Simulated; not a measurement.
Consider NbCr2 in the C11b ordering, space group I4/mmm.

```
Nb Cr
1.0
     2.97152    0.00000    0.00000
     0.00000    2.97152    0.00000
     1.48576    1.48576    4.52795
Nb Cr
1 2
Direct
  0.00000 0.00000 0.00000
  0.67612 0.67612 0.64775
  0.32388 0.32388 0.35225
```

Computed with an electronic-structure code: DFT PBEsol, scalar-relativistic, plane waves, PAW. Run with cutoff 420 eV, 8×8×8 k-mesh, Methfessel-Paxton occupations, smearing width 0.2 eV, 12×12×12 scattering mesh, 2×2×2 q-mesh. The resistivity is not converged: the component that moves most changes by 52 % between the two finest meshes at 300 K. The structure is a hand-built model.

The structure was built from a prototype and need not be the compound's stable phase.

Predict the Eliashberg function α²F against phonon energy.

λ = 2∫α²F(ω)/ω dω weights soft modes most: the lower half of the spectrum holds 14 % of the area but 25 % of λ. Twice the integral of α²F/ω over this curve gives λ = 0.26, half of it from below 27.7 meV. Distinct peaks of the Eliashberg function α²F (α²F) stand at 30.3, 32.9 and 34.8 meV; the one at 30.3 meV is strongest.

The Eliashberg function α²F has structure finer than the step of the table below, so its rows give means over 1 meV, whole bins alone (the curve runs from 0.162 to 41.3 meV). Peaks (meV: height): α²F 30.3: 0.366, 32.9: 0.189, 34.8: 0.326; α²F tr 30.3: 0.378, 32.9: 0.196, 34.8: 0.345.

Eliashberg function α²F against phonon energy; means over each step:

| phonon energy (meV) | α²F | α²F tr |
| --- | --- | --- |
| 1 | 7.5e-5 | 2.0e-6 |
| 2 | 5.9e-4 | 1.7e-4 |
| 3 | 0.00153 | 5.4e-4 |
| 4 | 0.00248 | 0.00119 |
| 5 | 0.00339 | 0.00209 |
| 6 | 0.00448 | 0.00318 |
| 7 | 0.00595 | 0.00482 |
| 8 | 0.00829 | 0.00722 |
| 9 | 0.0112 | 0.0105 |
| 10 | 0.0141 | 0.0143 |
| 11 | 0.0175 | 0.0186 |
| 12 | 0.0216 | 0.0234 |
| 13 | 0.0249 | 0.0270 |
| 14 | 0.0275 | 0.0298 |
| 15 | 0.0306 | 0.0328 |
| 16 | 0.0367 | 0.0383 |
| 17 | 0.0473 | 0.0476 |
| 18 | 0.0654 | 0.0626 |
| 19 | 0.0721 | 0.0686 |
| 20 | 0.0663 | 0.0638 |
| 21 | 0.0709 | 0.0673 |
| 22 | 0.0770 | 0.0732 |
| 23 | 0.0921 | 0.0786 |
| 24 | 0.112 | 0.101 |
| 25 | 0.121 | 0.114 |
| 26 | 0.153 | 0.143 |
| 27 | 0.190 | 0.178 |
| 28 | 0.170 | 0.162 |
| 29 | 0.180 | 0.191 |
| 30 | 0.283 | 0.302 |
| 31 | 0.278 | 0.272 |
| 32 | 0.174 | 0.170 |
| 33 | 0.150 | 0.156 |
| 34 | 0.104 | 0.106 |
| 35 | 0.286 | 0.305 |
| 36 | 0.198 | 0.202 |
| 37 | 0.118 | 0.116 |
| 38 | 0.0998 | 0.0920 |
| 39 | 0.0365 | 0.0346 |
| 40 | 0.0315 | 0.0266 |

Measured cost: 2.1 min on 4 threads of Intel Xeon Platinum 8375C at 2.90GHz (Ice Lake), shared host (DFPT phonons and electron-phonon coupling, PBEsol, NbCr2, 3 atoms, k-mesh 8×8×8, cutoff 420 eV, q-mesh 2×2×2, dense mesh 12×12×12).

[Logs are printed without paths, hosts, clocks, repeated set-up lines and the standing remarks that a program may print on its own settings, such as how far it seeks lower states.]

[Hosts, paths, dates, database ids (printed as entryN), source tags and the programs' standing remarks are cut or masked in the printed files.]
